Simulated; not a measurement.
# Ca on Au(100): change of the work function, part 5 of 6

Wanted: Δφ(θ) for Ca/Au(100), starting from the bridge site.

Plane-wave DFT, PBE, built-in PAW.

So far, work function, upper face (eV): step 2 (the clean slab) 5.09; step 4 (adsorbate added, k-mesh 5×5×1, coverage 0.25 ML) 2.12; step 5 (adsorbate added, k-mesh 5×5×1, coverage 0.5 ML) 3.12; step 7 (the slab at 0.25 ML, atoms frozen) 2.12; step 8 (the substrate of the 0.25 ML cell alone) 5.18.

### Step 11. A changed input

This step: plane-wave DFT, PBE, built-in PAW.

System of this step: Ca/Au(100). The cell holds 18 atoms: 16 Au and 2 Ca. Cell: a = 5.770 Å, b = 5.770 Å, c = 27.254 Å, α = 90.0°, β = 90.0°, γ = 90.0°. Vacuum lies along c.

A run with a changed input: it repeats the earlier run at 0.5 ML with scf.eigensolver.kind to davidson, basis.precision to f64 and scf.mixing.preconditioner to none.

input.yaml

```yaml
crystal:
  lattice:
    - [5.7699913344, 0.0, 0.0]
    - [0.0, 5.7699913344, 0.0]
    - [0.0, 0.0, 27.2539945966]
  atoms:
    - { symbol: Au, position: [0.25, 0.25, 0.3302268212] }
    - { symbol: Au, position: [0.0, 0.0, 0.405078234] }
    - { symbol: Au, position: [0.25, 0.25, 0.4839278457] }
    - { symbol: Au, position: [0.0, 0.0, 0.5618505717] }
    - { symbol: Au, position: [0.25, 0.75, 0.3302268212] }
    - { symbol: Au, position: [0.0, 0.5, 0.405078234] }
    - { symbol: Au, position: [0.25, 0.75, 0.4839278457] }
    - { symbol: Au, position: [0.0, 0.5, 0.5618505717] }
    - { symbol: Au, position: [0.75, 0.25, 0.3302268212] }
    - { symbol: Au, position: [0.5, 0.0, 0.405078234] }
    - { symbol: Au, position: [0.75, 0.25, 0.4839278457] }
    - { symbol: Au, position: [0.5, 0.0, 0.5618505717] }
    - { symbol: Au, position: [0.75, 0.75, 0.3302268212] }
    - { symbol: Au, position: [0.5, 0.5, 0.405078234] }
    - { symbol: Au, position: [0.75, 0.75, 0.4839278457] }
    - { symbol: Au, position: [0.5, 0.5, 0.5618505717] }
    - { symbol: Ca, position: [0.25, 0.0, 0.6697731788] }
    - { symbol: Ca, position: [0.75, 0.5, 0.6697731788] }
kpoints:
  mp_grid: { grid: [5, 5, 1] }
hamiltonian:
  xc: pbe
scf:
  occupations: { method: fermi_dirac, width: 0.1 }
  convergence: { dr2_threshold: 1.0e-08 }
  eigensolver: { kind: davidson }
  mixing: { preconditioner: none }
efield:
  axis: 3
  dipole_correction: true
  ramp_position: 0.97
  ramp_width: 0.06
relax:
  f_tol: 0.02
  max_steps: 60
  constraints: [{ sites: [0, 1, 4, 5, 8, 9, 12, 13] }]
output:
  bader: true
  dos: { projected: true, e_range: [-8, 4] }
  write_potential: true
  write_density: true
  volumetric_format: npy
basis:
  precision: f64
```

Command:

```sh
dft run input.yaml --threads 4 --pin off --max-ram 12288MiB --backend cpu --events-out ev --progress --plain --runs-dir out
```

Numbers of over 12 decimals in the logs are rounded to 6 here.

Output:

```text
[...]
Crystal: 18 atoms, lattice volume = 907.362 Å³
Basis set: ecut = 420 eV, 17815 PW (Γ), exchange–correlation on 80×80×384 points (8 copies of the dense FFT grid, shifted against one another)
Bands: 195, of which v1, the nominal top of the filled ones, is band 162 counted from 1 (161 counted from 0)
Symmetry: 8 space group operations
[...]
k-points: 9 of 25
[...]
SCF iter   1: F=—  HF=-214020.584656 eV  |F-HF|=—  |Δ(HF+E_count)|=         —  Δρ=4.30e-3  dr2=5.36e0  ethr=1.77e-3  p=0.371 e·Å  D=7.40e-2 V/Å  ΔV_dip=-2.02 eV  dr2_dipole=1.38e0  V_vac-E_F(+/−)=2.76/4.78 eV  ⟨swp⟩=14.0  Hψ=8086  notcnv=0
[...]
SCF iter  16: F=-214020.365316 eV  HF=-214020.365316 eV  |F-HF|=3.61e-9  |Δ(HF+E_count)|=  3.49e-10  Δρ=2.56e-7  dr2=3.57e-9  ethr=8.34e-12 (applied; sched 6.21e-12)  p=0.341 e·Å  D=6.80e-2 V/Å  ΔV_dip=-1.85 eV  dr2_dipole=1.51e-9  V_vac-E_F(+/−)=3.24/5.10 eV  ⟨swp⟩=3.0  Hψ=3285  notcnv=0
SCF 1 converged in 16 iterations: F = -214020.365316 eV  dr2 = 3.57e-9
  Residual-converged pass: ⟨swp⟩=6.9  Hψ=7211  notcnv=0  max |occ|·‖R‖ = 9.9e-9 eV (tolerance 1.0e-8 eV)  dr2=3.83e-9  dr2_onsite=2.79e-11  max |Δocc| = 5.9e-8
[...]
relax step   1: F+E_penalty+E_count = -214020.36531577 eV  Δ(F+E_penalty+E_count) = +0.000e0 eV  max|allowed force component| = 9.851e-1 eV/Å  Δτ_max = 0.0000 Å  (16 SCF iters, accepted)
[...]
SCF iter  16: F=-214020.797096 eV  HF=-214020.797096 eV  |F-HF|=4.37e-10  |Δ(HF+E_count)|=   1.80e-9  Δρ=1.92e-7  dr2=5.98e-10  ethr=1.02e-11  p=0.344 e·Å  D=6.86e-2 V/Å  ΔV_dip=-1.87 eV  dr2_dipole=6.60e-11  V_vac-E_F(+/−)=3.23/5.10 eV  ⟨swp⟩=3.0  Hψ=3281  notcnv=0
the search or the solves at the SCF's close seem to have found levels that the self-consistency loop had missed (the run counts 1). By its estimate they hold under 1e-12 electrons; where the run keeps them, the occupations were computed again with them
SCF 2 converged in 16 iterations: F = -214020.797096 eV  dr2 = 5.98e-10
[...]
relax step   2: F+E_penalty+E_count = -214020.79709566 eV  Δ(F+E_penalty+E_count) = -4.318e-1 eV  max|allowed force component| = 8.389e-1 eV/Å  Δτ_max = 0.1603 Å  (16 SCF iters, accepted)
SCF iter   1: F=—  HF=-214021.119954 eV  |F-HF|=—  |Δ(HF+E_count)|=         —  Δρ=3.28e-3  dr2=2.28e-1  ethr=5.44e-4  p=0.344 e·Å  D=6.86e-2 V/Å  ΔV_dip=-1.87 eV  dr2_dipole=3.97e-2  V_vac-E_F(+/−)=3.23/5.10 eV  ⟨swp⟩=6.2  Hψ=5199  notcnv=0  defer=1
[...]
SCF iter  16: F=-214021.081281 eV  HF=-214021.081281 eV  |F-HF|=1.16e-10  |Δ(HF+E_count)|=   1.69e-9  Δρ=2.07e-7  dr2=3.39e-10  ethr=8.22e-12 (applied; sched 6.52e-12)  p=0.356 e·Å  D=7.10e-2 V/Å  ΔV_dip=-1.93 eV  dr2_dipole=2.04e-11  V_vac-E_F(+/−)=3.16/5.09 eV  ⟨swp⟩=2.9  Hψ=3262  notcnv=0
[...]
SCF 3 converged in 16 iterations: F = -214021.081281 eV  dr2 = 3.39e-10
[...]
relax step   3: F+E_penalty+E_count = -214021.08128088 eV  Δ(F+E_penalty+E_count) = -2.842e-1 eV  max|allowed force component| = 2.383e-1 eV/Å  Δτ_max = 0.1950 Å  (16 SCF iters, accepted)
[...]
relax step   4: F+E_penalty+E_count = -214021.10468205 eV  Δ(F+E_penalty+E_count) = -2.340e-2 eV  max|allowed force component| = 2.048e-1 eV/Å  Δτ_max = 0.1936 Å  (16 SCF iters, accepted)
SCF iter   1: F=—  HF=-214021.120824 eV  |F-HF|=—  |Δ(HF+E_count)|=         —  Δρ=1.11e-3  dr2=2.68e-2  ethr=6.84e-5  p=0.366 e·Å  D=7.31e-2 V/Å  ΔV_dip=-1.99 eV  dr2_dipole=5.57e-3  V_vac-E_F(+/−)=3.10/5.09 eV  ⟨swp⟩=5.1  Hψ=4768  notcnv=0  defer=1
[...]
SCF iter  14: F=-214021.116259 eV  HF=-214021.116259 eV  |F-HF|=9.31e-10  |Δ(HF+E_count)|=  9.60e-10  Δρ=1.77e-7  dr2=7.03e-10  ethr=8.18e-12 (applied; sched 4.09e-12)  p=0.362 e·Å  D=7.22e-2 V/Å  ΔV_dip=-1.97 eV  dr2_dipole=2.63e-10  V_vac-E_F(+/−)=3.12/5.09 eV  ⟨swp⟩=2.1  Hψ=3251  notcnv=0
SCF 5 converged in 14 iterations: F = -214021.116259 eV  dr2 = 7.03e-10
[...]
relax step   5: F+E_penalty+E_count = -214021.11625880 eV  Δ(F+E_penalty+E_count) = -1.158e-2 eV  max|allowed force component| = 7.877e-3 eV/Å  Δτ_max = 0.0574 Å  (14 SCF iters, accepted)
[...]
SCF converged after 14 iterations
Stability not checked: this state was not tested for a lower state beside it, because the mixer in use, unlike msr1, does not test its closes by its own steps (another_mixer; see scf.mixing.algorithm and scf.lower_state_search)
Free energy (F): -214021.116259 eV
[...]
Internal energy: -214020.839566 eV  (E = F + TS)
E sigma→0 (E₀):  -214020.977913 eV
Entropy (-TS):   -0.276692 eV (-15.372 meV/atom)
Fermi energy:    4.187713 eV
Dipole field:    D = 0.072222 V/Å  (p = 0.362151 e·Å, saw-weighted, corrected)
Work function:   Φ+ = 3.1193 eV   Φ− = 5.0876 eV
[...]
--- Forces (eV/Å), atoms counted from 1 ---
  atom   1  Au     0.00000000     0.00726866    -0.33101146
  atom   2  Au    -0.04396166     0.00000000     0.32398051
  atom   3  Au    -0.00000000     0.00618223    -0.00068474
  atom   4  Au     0.00761049     0.00000000     0.00376954
  atom   5  Au     0.00000000    -0.00726866    -0.33101146
  atom   6  Au     0.04396166     0.00000000     0.32398051
  atom   7  Au     0.00000000    -0.00618223    -0.00068474
  atom   8  Au    -0.00761049     0.00000000     0.00376954
  atom   9  Au     0.00000000    -0.00726866    -0.33101146
  atom  10  Au     0.04396166     0.00000000     0.32398051
  atom  11  Au     0.00000000    -0.00618223    -0.00068474
  atom  12  Au    -0.00761049     0.00000000     0.00376954
  atom  13  Au     0.00000000     0.00726866    -0.33101146
  atom  14  Au    -0.04396166     0.00000000     0.32398051
  atom  15  Au    -0.00000000     0.00618223    -0.00068474
  atom  16  Au     0.00761049     0.00000000     0.00376954
  atom  17  Ca     0.00000000     0.00000000     0.00787674
  atom  18  Ca     0.00000000     0.00000000     0.00787674
  max |Σ_I F_I| component: 3.11e-5 eV/Å
--- Band table (eV; the first three rows and the last of 9) ---
  k-point 0: bands = [... 158 lower, 3.8246, 3.8555, 3.8673, 4.1212, 4.1225, 4.3763, 4.3764, 4.7125, ... 29 higher]
  k-point 1: bands = [... 158 lower, 3.6399, 4.0886, 4.1318, 4.1726, 4.3780, 4.7344, 5.0546, 5.0767, ... 29 higher]
  k-point 2: bands = [... 158 lower, 3.4645, 4.2979, 4.5436, 4.5930, 4.7189, 4.9043, 5.0765, 5.2008, ... 29 higher]
  k-point 8: bands = [... 158 lower, 2.4128, 3.0011, 3.0519, 3.6839, 3.7756, 4.1803, 4.5207, 4.8224, ... 29 higher]
--- Relaxed structure (5 steps of the walk, 5 accepted, 0 SCFs on fresh bases) ---
  F+E_penalty+E_count = -214021.11625880 eV   max|allowed force component| = 7.877e-3 eV/Å
  atoms:
    - { symbol: Au, position: [0.250000, 0.250000, 0.330227] }
    - { symbol: Au, position: [0.0, 0.0, 0.405078] }
    - { symbol: Au, position: [0.250000, 0.248301, 0.483563] }
    - { symbol: Au, position: [-0.00806302, 0, 0.564551] }
    - { symbol: Au, position: [0.250000, 0.750000, 0.330227] }
    - { symbol: Au, position: [0.0, 0.500000, 0.405078] }
    - { symbol: Au, position: [0.250000, 0.751699, 0.483563] }
    - { symbol: Au, position: [0.00806302, 0.500000, 0.564551] }
    - { symbol: Au, position: [0.750000, 0.250000, 0.330227] }
    - { symbol: Au, position: [0.500000, 0.0, 0.405078] }
    - { symbol: Au, position: [0.750000, 0.251699, 0.483563] }
    - { symbol: Au, position: [0.508063, 0, 0.564551] }
    - { symbol: Au, position: [0.750000, 0.750000, 0.330227] }
    - { symbol: Au, position: [0.500000, 0.500000, 0.405078] }
    - { symbol: Au, position: [0.750000, 0.748301, 0.483563] }
    - { symbol: Au, position: [0.491937, 0.500000, 0.564551] }
    - { symbol: Ca, position: [0.250000, 0, 0.651742] }
    - { symbol: Ca, position: [0.750000, 0.500000, 0.651742] }
--- Bader charges: 18 sites ---
  site symbol  charge [e]  shift [e]
     0     Au     -0.0366     0.0000
     1     Au      0.0418     0.0000
     2     Au     -0.0116     0.0000
     3     Au     -0.4312     0.0000
     4     Au     -0.0366     0.0000
     5     Au      0.0418     0.0000
     6     Au     -0.0116     0.0000
     7     Au     -0.4312     0.0000
     8     Au     -0.0366     0.0000
     9     Au      0.0418     0.0000
    10     Au     -0.0116     0.0000
    11     Au     -0.4312     0.0000
    12     Au     -0.0366     0.0000
    13     Au      0.0418     0.0000
    14     Au     -0.0116     0.0000
    15     Au     -0.4312     0.0000
    16     Ca      0.8753     0.0000
    17     Ca      0.8753     0.0000
  estimated error of the sums over rays = 4.2e-4 e
```

Elapsed: 13 min, on 4 threads of Intel Xeon Platinum 8259CL at 2.50GHz (Skylake/Cascade Lake), shared host; peak memory 4.1 GiB; 52 min of CPU time.

Relaxation path:

```tsv
step	energy less that of the first step (eV)	largest force component (eV/Å)
1	0.0000	0.9851
2	-0.4318	0.8389
3	-0.7160	0.2383
4	-0.7394	0.2048
5	-0.7509	0.0079
```

Forces are held to the 8 operations that the run works with; a distortion that breaks them can't arise in this run.

The atoms that moved most (Å):

```tsv
atom	dx	dy	dz	length
Ca18	0.000	0.000	-0.491	0.491
Ca17	0.000	0.000	-0.491	0.491
Au4	-0.047	0.000	0.074	0.087
Au8	0.047	0.000	0.074	0.087
Au12	0.047	0.000	0.074	0.087
Au16	-0.047	0.000	0.074	0.087
Au7	0.000	0.010	-0.010	0.014
Au15	0.000	-0.010	-0.010	0.014
```

Final coordinates:

```cif
data_structure
_symmetry_space_group_name_H-M 'P 1'
_symmetry_Int_Tables_number 1
_cell_length_a 5.7700
_cell_length_b 5.7700
_cell_length_c 27.2540
_cell_angle_alpha 90.000
_cell_angle_beta 90.000
_cell_angle_gamma 90.000
_cell_volume 907.36
loop_
_atom_site_label
_atom_site_type_symbol
_atom_site_fract_x
_atom_site_fract_y
_atom_site_fract_z
_atom_site_occupancy
Au1 Au 0.25000 0.25000 0.33023 1
Au2 Au 0.00000 0.00000 0.40508 1
Au3 Au 0.25000 0.24830 0.48356 1
Au4 Au 0.99194 0.00000 0.56455 1
Au5 Au 0.25000 0.75000 0.33023 1
Au6 Au 0.00000 0.50000 0.40508 1
Au7 Au 0.25000 0.75170 0.48356 1
Au8 Au 0.00806 0.50000 0.56455 1
Au9 Au 0.75000 0.25000 0.33023 1
Au10 Au 0.50000 0.00000 0.40508 1
Au11 Au 0.75000 0.25170 0.48356 1
Au12 Au 0.50806 0.00000 0.56455 1
Au13 Au 0.75000 0.75000 0.33023 1
Au14 Au 0.50000 0.50000 0.40508 1
Au15 Au 0.75000 0.74830 0.48356 1
Au16 Au 0.49194 0.50000 0.56455 1
Ca17 Ca 0.25000 0.00000 0.65174 1
Ca18 Ca 0.75000 0.50000 0.65174 1
```

Numbers from this step:

* energy at zero smearing: -214020.9779 eV
* work function, upper face: 3.119 eV
* work function, lower face: 5.088 eV
* dipole along the normal: 0.3622 e·Å
* step between the vacuum levels: -1.968 eV

The density of states has structure finer than the step of the table below, so its rows give means over 0.5 eV, whole bins alone (the curve runs from -8 to 1.98 eV). Peaks (eV: height): -4.84: 52.5, -4.60: 58.4, -4.15: 63.7, -4.09: 81.0, -3.97: 68.6, -2.98: 66.7, -2.02: 55.3.

Density of states against energy, zero at the Fermi level; means over each step:

energy (eV), density of states (states/eV a cell) and a bar:
```
     -7.5        3.0 
     -7.0        4.0 #
     -6.5       11.8 ######
     -6.0       29.7 ###################
     -5.5       24.9 ################
     -5.0       31.5 #####################
     -4.5       34.7 #######################
     -4.0       44.2 ##############################
     -3.5       36.8 #########################
     -3.0       40.1 ###########################
     -2.5       37.7 #########################
     -2.0       33.6 ######################
     -1.5        9.8 #####
     -1.0        6.1 ##
     -0.5        4.9 #
      0.0        8.6 ####
      0.5        7.9 ####
      1.0        8.6 ####
      1.5       10.5 #####
```

Projected DOS per atom over height of the atomic layer and energy from the Fermi level. Layers: Au4 Au4 Au4 Au4 Ca2 from below.

Ten even steps from '_' (0.00 states/eV) to '@' (3.64 states/eV), each cell a mean:
```
__________
__________
__________
__________
________..
________..
________..
......____
++++==..__
%%##++--__
%%==##**__
##--**##__
**--==%%__
####**@@__
--++++**__
==++++%%__
--++====__
--##**--__
..--::..__
__....____
__________
__________
```
Columns: height of the atomic layer (Å) from 9 to 17.8 (not evenly spaced); rows upwards: energy from the Fermi level (eV) from -7.96 to 1.95.

```tsv
quantity	this run	earlier run	difference
work function, upper face (eV)	3.119	3.120	-2.5e-4
work function, lower face (eV)	5.088	5.087	2.4e-4
dipole along the normal (e·Å)	0.3622	0.3621	8.9e-5
```

Nothing in the table moves by 0.01 in its unit (for the dipole 0.5 % and 5e-5 e·Å). The run took 78 SCF cycles against 54.

(Part 5 of 6 ends here.)

[Logs are printed without paths, hosts, clocks, repeated set-up lines and the standing remarks that a program may print on its own settings, such as how far it seeks lower states.]

[Hosts, paths, dates, database ids (printed as entryN), source tags and the programs' standing remarks are cut or masked in the printed files.]

[Maps of the electrostatic potential energy from the program leave out the sawtooth potential of an applied field or a dipole correction, so their vacuum need not be flat; planar profiles and work functions include it.]

[The density of states shown here was stored with 400 of the rows of the run's finer table, so its peaks can read low, often by over a quarter, or be missed, and its means over a window can be off by a tenth or more.]
